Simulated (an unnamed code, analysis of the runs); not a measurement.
# Scatterers in a linear Ag chain, part 5 of 5

Aim: how strongly do single defects scatter electrons in this chain?

unnamed code; DFT PBEsol, plane waves, PAW; relaxation of a chain's period (the session's first sound run).

So far, conductance of the junction (G₀): step 5 (transmission between the leads, 12 atoms, spin none, defect …) 0.374.

### Step 8. Transmission, 14 atoms, spin collinear, defect OO set into the chain

This step: DFT PBEsol, plane waves, PAW; transmission of a junction in a chain (unnamed code).

The transmission is computed for this geometry, now with spin, unlike the transmission run before, since moments are present or seeded here.

File input.yaml:

```yaml
crystal:
  lattice:
    - [7.5, 0.0, 0.0]
    - [0.0, 7.5, 0.0]
    - [0.0, 0.0, 33.7617076455]
  atoms:
    - { symbol: Ag, position: [0.5, 0.5, 0.0] }
    - { symbol: Ag, position: [0.5, 0.5, 0.076886187] }
    - { symbol: Ag, position: [0.5, 0.5, 0.153772374] }
    - { symbol: Ag, position: [0.5, 0.5, 0.230658561] }
    - { symbol: Ag, position: [0.5442790392, 0.5, 0.3093445774] }
    - { symbol: Ag, position: [0.4345030094, 0.5, 0.3847985085] }
    - { symbol: Ag, position: [0.5196171688, 0.5, 0.4604273957] }
    - { symbol: Ag, position: [0.510327107, 0.5, 0.6164105641] }
    - { symbol: Ag, position: [0.5929059565, 0.5, 0.6922954804] }
    - { symbol: Ag, position: [0.5, 0.5, 0.769341439] }
    - { symbol: Ag, position: [0.5, 0.5, 0.846227626] }
    - { symbol: Ag, position: [0.5, 0.5, 0.923113813] }
    - { symbol: O, position: [0.5762318289, 0.5, 0.5252209001], spin: 0.36 }
    - { symbol: O, position: [0.4522085018, 0.5, 0.5515215277], spin: 0.36 }
magnetization:
  spin_polarized: true
kpoints:
  mp_grid: { grid: [1, 1, 4] }
scf:
  occupations: { method: fermi_dirac, width: 0.05 }
hamiltonian:
  xc: pbesol
output:
  transmission:
    e_range: [-2, 2]
    de: 0.035
    kmesh: [1, 1]
    reduced_basis: true
    leads: [[11, 0]]
  dos: { projected: true, e_range: [-4, 3] }
  write_potential: true
  write_density: true
  volumetric_format: npy
```

The run is started by

```sh
$ dft run input.yaml --threads 4 --pin off --max-ram 8192MiB --backend cpu --events-out ev --progress --plain --runs-dir out
```

Numbers of over 12 decimals in the logs are rounded to 6 here.

The log of the run:

```text
[...]
Crystal: 14 atoms, lattice volume = 1899.096 Å³
Basis set: ecut = 420 eV, 37177 PW (Γ)
Bands: 145, of which v1, the nominal top of the filled ones, is band 120 counted from 1 (119 counted from 0)
Symmetry: 2 space group operations
[...]
k-points: 3 of 4 (time reversal used)
[...]
Starting moments: Σ|m| = 0.72 μB on 2 of 14 sites
[...]
SCF iter   1: F=—  HF=-91365.259145 eV  |F-HF|=—  |Δ(HF+E_count)|=         —  Δρ=1.58e-2 (↑1.11e-2 ↓1.58e-2)  dr2=2.18e1  dr2_m=2.06e-1  M=0.005 μB ∫|m|=0.120 μB  β_m=0.30  ethr=3.10e-3  ⟨swp⟩=8.3  Hψ=3878  notcnv=0  defer=20
[...]
SCF iter  26: F=-91362.815912 eV  HF=-91362.815912 eV  |F-HF|=5.31e-8  |Δ(HF+E_count)|=   1.95e-9  Δρ=4.61e-7 (↑4.61e-7 ↓4.17e-7)  dr2=5.94e-8  dr2_m=2.59e-9  M=1.478 μB ∫|m|=1.757 μB  ethr=8.65e-12  ⟨swp⟩=1.0  Hψ=2071  notcnv=0
SCF 1 converged in 26 iterations: F = -91362.815912 eV  dr2 = 5.94e-8
[...]
transmission: 86 of 516 steps passed
transmission: 129 of 516 steps passed
[...]
transmission: 516 of 516 steps passed
[...]
SCF converged after 26 iterations
Magnetization: 1.4777 μB (120.7389 up, 119.2611 down)
Absolute magnetization: 1.7638 μB (∫|ρ↑−ρ↓|, with the PAW one-centre terms)
[...]
Per-site moments (μB) at R_I (Å): [(0.00369589, 1.070771), (0.004062, 1.070771), (0.00202181, 1.070771), (0.00631381, 1.070771), (0.00141251, 1.104343), (0.012732, 1.085678), (0.027437, 0.919202), (0.027098, 0.921404), (0.013631, 1.087268), (0.00136926, 1.070771), (0.00622139, 1.070771), (0.00249986, 1.070771), (0.366273, 0.530458), (0.366697, 0.530458)]
Free energy (F): -91362.815912 eV
[...]
Internal energy: -91362.759643 eV  (E = F + TS)
E sigma→0 (E₀):  -91362.787778 eV
Entropy (-TS):   -0.056270 eV (-4.019 meV/atom)
Fermi energy:    -2.726753 eV
[...]
--- Band table (eV; the first three rows and the last of 6) ---
  k-point 0 ↑: bands = [... 116 lower, -3.6800, -3.5253, -3.4286, -3.0941, -2.8085, -2.2746, -1.7076, -0.9485, ... 21 higher]
  k-point 1 ↑: bands = [... 116 lower, -3.6603, -3.5599, -3.3946, -3.1223, -2.7804, -2.3001, -1.6821, -0.9748, ... 21 higher]
  k-point 2 ↑: bands = [... 116 lower, -3.6261, -3.6033, -3.3652, -3.1509, -2.7532, -2.3260, -1.6567, -1.0011, ... 21 higher]
  k-point 2 ↓: bands = [... 116 lower, -3.4395, -3.1215, -3.0441, -2.5795, -2.3115, -2.2797, -1.5920, -0.9752, ... 21 higher]
--- Transmission ---
  basis      : 497 plane waves across, 43 finite elements along
  points     : 1, standing for a mesh of 1 x 1
[...]
filled         : 24.1 meV under the level at which it is neutral
    channels       : 1.000000e0 up, 1.000000e0 down
[...]
junction   : crystal 0 to crystal 0, 0.60 to 31.77 Å
    transmission   : 4.163704e-2 up, 6.079487e-1 down
    error estimate : 5.376153e-6 up, 7.421686e-5 down from the reduction of the transverse basis, at the most 3.121202e-4 at -2.000000 eV
    conductance    : 4.4482e13 S/m² at 300 K (4.4431e13 on every other energy)
[...]
resistance     : 9.2422e-3 Ω µm² beyond half of each lead's own
```

The job ended after 98 s (4 threads of Intel Xeon 6975P-C (Granite Rapids), shared host; peak memory 4.8 GiB).

Numbers from this step:

```
energy at zero smearing                                       : -91362.7878 eV
total moment                                                  : 1.478 μB
absolute moment                                               : 1.764 μB
transmission at the energy nearest the Fermi level, spin up   : 0.04164
transmission at the energy nearest the Fermi level, spin down : 0.6079
channels at the energy nearest the Fermi level, spin up       : 1
channels at the energy nearest the Fermi level, spin down     : 1
step of the lead's Hamiltonian                                : 29.2 meV
conductance of the junction                                   : 0.3229 G₀
```

Transmission against energy, zero at the Fermi level:

| energy (eV) | spin up | spin down |
| --- | --- | --- |
| -2.000 | 0.601 | 0.672 |
| -1.895 | 0.0964 | 0.106 |
| -1.790 | 0.00331 | 0.00328 |
| -1.685 | 1.7e-5 | 8.4e-6 |
| -1.615 | 1.2e-6 | 2.8e-7 |
| -1.510 | 0 | 0 |
| -1.405 | 0 | 0 |
| -1.300 | 0 | 0 |
| -1.195 | 0 | 0 |
| -1.090 | 0.0123 | 0.00113 |
| -0.985 | 0.173 | 0.00613 |
| -0.915 | 0.616 | 0.0132 |
| -0.845 | 0.952 | 0.0212 |
| -0.810 | 0.684 | 0.0265 |
| -0.705 | 0.221 | 0.0531 |
| -0.600 | 0.122 | 0.115 |
| -0.495 | 0.0947 | 0.264 |
| -0.390 | 0.0832 | 0.593 |
| -0.285 | 0.0729 | 0.961 |
| -0.250 | 0.0689 | 0.998 |
| -0.215 | 0.0648 | 0.983 |
| -0.110 | 0.0524 | 0.797 |
| -0.005 | 0.0416 | 0.608 |
| 0.100 | 0.0336 | 0.462 |
| 0.205 | 0.0279 | 0.346 |
| 0.310 | 0.0239 | 0.253 |
| 0.415 | 0.0211 | 0.183 |
| 0.485 | 0.0197 | 0.149 |
| 0.590 | 0.0180 | 0.111 |
| 0.695 | 0.0167 | 0.0868 |
| 0.800 | 0.0156 | 0.0704 |
| 0.905 | 0.0148 | 0.0594 |
| 1.010 | 0.0142 | 0.0518 |
| 1.115 | 0.0137 | 0.0464 |
| 1.185 | 0.0134 | 0.0437 |
| 1.290 | 0.0132 | 0.0406 |
| 1.395 | 0.0130 | 0.0382 |
| 1.500 | 0.0129 | 0.0362 |
| 1.605 | 0.0129 | 0.0346 |
| 1.710 | 0.0130 | 0.0332 |
| 1.815 | 0.0130 | 0.0319 |
| 1.885 | 0.0131 | 0.0311 |

Open channels of the lead against energy, zero at the Fermi level:

```csv
energy (eV),spin up,spin down
-2.00,3,3
-1.90,3,3
-1.79,3,3
-1.69,1,1
-1.58,1,1
-1.48,0,0
-1.37,0,0
-1.23,0,0
-1.12,1,0
-1.02,1,1
-0.92,1,1
-0.81,1,1
-0.70,1,1
-0.60,1,1
-0.49,1,1
-0.39,1,1
-0.28,1,1
-0.18,1,1
-0.07,1,1
-0.01,1,1
0.07,1,1
0.17,1,1
0.28,1,1
0.38,1,1
0.48,1,1
0.59,1,1
0.69,1,1
0.80,1,1
0.91,1,1
1.01,1,1
1.11,1,1
1.22,1,1
1.36,1,1
1.47,1,1
1.57,1,1
1.68,1,1
1.78,1,1
1.89,1,1
1.99,1,1
```

Projected DOS an atom over height of the atomic layer and energy from the Fermi level. Layers: Ag Ag Ag Ag Ag Ag Ag O O Ag Ag Ag Ag Ag (hydrogen named only where alone); broadened by a Gaussian of 0.15 eV, since few k-points sample the long cell.

Values in states/eV, 22 rows by 14 columns, each cell a mean:
```
 0.1  0.1  0.0  0.1  0.1  0.0  0.1  0.0  0.0  0.1  0.0  0.1  0.1  0.0
 0.5  0.5  0.0  0.5  0.4  0.0  0.4  0.1  0.1  0.5  0.0  0.4  0.6  0.0
 0.3  0.3  0.0  0.3  0.3  0.0  0.3  0.1  0.1  0.3  0.0  0.3  0.3  0.0
 0.2  0.2  0.4  0.0  0.4  0.1  0.3  0.8  0.8  0.3  0.1  0.4  0.0  0.4
 0.3  0.3  0.6  0.1  0.7  0.1  0.4  1.1  1.1  0.4  0.1  0.6  0.1  0.6
 0.3  0.3  0.4  0.3  0.4  0.3  0.3  0.4  0.4  0.3  0.3  0.4  0.3  0.4
 0.4  0.5  0.4  0.5  0.4  0.4  0.5  0.5  0.5  0.5  0.5  0.4  0.5  0.4
 0.6  0.6  0.4  0.8  0.2  0.6  0.6  0.5  0.5  0.6  0.7  0.3  0.8  0.4
 0.7  0.6  0.9  0.7  0.4  1.0  0.6  0.5  0.5  0.7  1.1  0.5  0.7  0.8
 1.1  1.2  1.1  0.9  1.2  1.5  0.9  0.9  0.9  0.8  1.4  1.3  1.0  1.1
 1.0  1.0  0.9  1.0  1.1  1.0  0.5  1.2  1.2  0.5  0.8  1.0  1.1  1.0
 0.5  0.5  0.4  0.3  0.2  0.1  0.1  0.5  0.5  0.1  0.1  0.3  0.4  0.5
 1.8  1.8  1.7  1.3  0.7  0.4  0.2  0.0  0.0  0.2  0.6  1.2  1.7  1.8
 2.7  2.8  3.1  3.2  2.5  2.4  1.2  0.1  0.1  1.2  2.5  2.9  3.4  2.8
 3.0  2.8  2.8  3.6  3.2  5.5  2.4  0.2  0.2  2.4  5.6  2.9  3.4  2.6
 7.1  6.8  5.9  8.8  3.5  9.8  2.9  0.2  0.3  3.2 10.6  3.7  8.7  5.7
 9.0  8.9  8.7  8.8  8.1  7.2  6.6  0.2  0.2  6.9  7.1  8.6  8.2  8.7
 4.4  4.9  5.4  3.4  8.9  2.6 11.8  0.2  0.2 11.4  2.3  7.9  3.1  6.0
 2.3  2.1  2.2  2.3  4.3  2.3  6.1  0.2  0.2  6.2  2.4  3.5  1.9  2.3
 2.5  2.5  3.0  2.8  2.9  3.2  3.6  0.2  0.2  3.8  3.2  2.9  2.8  2.7
 2.9  3.1  3.2  2.1  2.0  2.4  1.9  0.2  0.2  1.8  2.2  2.4  2.7  3.2
 1.3  1.2  1.2  0.9  1.4  2.2  1.2  0.2  0.2  1.1  1.9  1.3  1.0  1.4
```
Columns: height of the atomic layer (Å) from 0 to 31.2 (not evenly spaced); rows upwards: energy from the Fermi level (eV) from -3.98 to 1.47.

Site moment by atom:

```
atom  site moment (μB)
 Ag1             0.004
 Ag2             0.004
 Ag3             0.002
 Ag4             0.006
 Ag5             0.001
 Ag6             0.013
 Ag7             0.027
 Ag8             0.027
 Ag9             0.014
Ag10             0.001
Ag11             0.006
Ag12             0.002
 O13             0.366
 O14             0.367
```

The conductance is 0.323 G₀, with 1 spin-up and 1 spin-down channels open in the lead. The lead's Hamiltonian steps by 29.2 meV, which the program calls too much for a lead. The largest term of the program's error estimate is 15 %.

### Step 9. Conductance and thermopower from T(E), 14 atoms

This step: Landauer integrals over the computed T(E), interpolated linearly between its energies (analysis of the runs above).

Numbers from this step:

```yaml
conductance_at_300_k_interpolated_from_t_e: 0.3231 G₀
thermopower_at_300_k: 18.70 μV/K
lorenz_number_over_l0: 1.005
spin_polarisation_of_the_transmission: -87.15 %
```

T(E) held rigid; rough near sharp steps of T(E). Table of conductance at 300 K by shift of the leads' level:

```
shift of the leads' level (eV)  conductance at 300 K (G₀)
                         -1.15                    0.00253
                         -1.00                     0.0953
                         -0.90                      0.344
                         -0.75                      0.216
                         -0.60                      0.127
                         -0.50                      0.185
                         -0.35                      0.410
                         -0.20                      0.501
                         -0.10                      0.415
                          0.05                      0.284
                          0.20                      0.191
                          0.30                      0.144
                          0.45                     0.0937
                          0.60                     0.0639
                          0.70                     0.0517
                          0.85                     0.0402
                          1.00                     0.0334
                          1.10                     0.0305
                          1.25                     0.0275
                          1.40                     0.0256
                          1.50                     0.0246
                          1.65                     0.0234
```

T(E) held rigid; rough near sharp steps of T(E). Thermopower at 300 K against shift of the leads' level:

```csv
shift of the leads' level (eV),thermopower at 300 K (μV/K)
-1.15,-330
-1.05,-161
-1.00,-126
-0.90,-43.5
-0.85,5.25
-0.75,56.4
-0.70,42.0
-0.60,-11.1
-0.55,-28.9
-0.45,-41.5
-0.40,-37.5
-0.30,-15.4
-0.25,-2.91
-0.15,13.6
-0.10,16.9
0.00,18.7
0.05,18.9
0.15,19.7
0.20,20.3
0.30,21.1
0.35,21.2
0.45,20.2
0.50,19.3
0.60,17.0
0.65,15.7
0.75,13.0
0.80,11.8
0.90,9.48
0.95,8.47
1.05,6.73
1.10,5.99
1.20,4.75
1.25,4.25
1.35,3.43
1.40,3.11
1.50,2.60
1.55,2.40
1.65,2.10
```

The two levels move by half the bias each and T(E) is held rigid. The current from the zero-bias T(E) by bias:

```
bias (V)  current from the zero-bias T(E) (μA)
   0.000                                     0
   0.100                                  2.51
   0.200                                  5.06
   0.300                                  7.66
   0.400                                  10.3
   0.500                                  13.0
   0.600                                  15.5
   0.700                                  17.8
   0.800                                  19.6
   0.900                                  21.1
   1.000                                  22.3
   1.100                                  23.2
   1.200                                  24.0
   1.300                                  24.7
   1.400                                  25.5
   1.500                                  26.4
   1.600                                  27.6
   1.700                                  29.2
   1.800                                  30.8
   1.900                                  32.0
   2.000                                  32.7
```

The thermopower is 18.7 μV/K. The Lorenz ratio is 1.00, where the Wiedemann-Franz law gives 1. Moving the level by up to 0.1 eV either way gives 17 to 19 μV/K.

### Step 10. Outcome

| Quantity | Value |
| --- | --- |
| conductance of the perfect wire | 1.000 G₀ |
| conductance, one Ag replaced by K | 0.374 G₀ |
| thermopower, one Ag replaced by K | -1.99 μV/K |
| conductance, OO set into the chain | 0.323 G₀ |
| thermopower, OO set into the chain | 18.7 μV/K |
| spin polarisation of T at the Fermi level, OO set into the chain | -87.2 % |

In words: The lowest conductance comes with OO set into the chain (0.323 G₀) and the highest with one Ag replaced by K (0.374 G₀); the error terms are large enough to blur that order. With one Ag replaced by K, 37 % of the conductance of that run's own lead (1.000 G₀) is left. With OO set into the chain, 32 % of the conductance of that run's own lead (1.000 G₀) is left. Transport is coherent and elastic here: the atoms are frozen, so scattering by vibrations plays no part. With OO set into the chain several atoms of the wire itself moved far in the relaxation, so the changed stretch between the held leads may scatter as well as the defect. No search over magnetic orders was made; another may lie lower. In 2 runs the program finds the step of the lead's Hamiltonian too large, so longer leads may change the transmission. One term of the program's error estimate for a conductance, of a junction or of the perfect wire, reaches 15 % in this session. The lead's cell of one atom keeps the chain straight and evenly spaced; a zigzag or dimerised form may lie lower.

[Logs are printed without paths, hosts, clocks, repeated set-up lines and the standing remarks that a program may print on its own settings, such as how far it seeks lower states.]

[Hosts, paths, dates, database ids (printed as entryN), source tags and the programs' standing remarks are cut or masked in the printed files.]
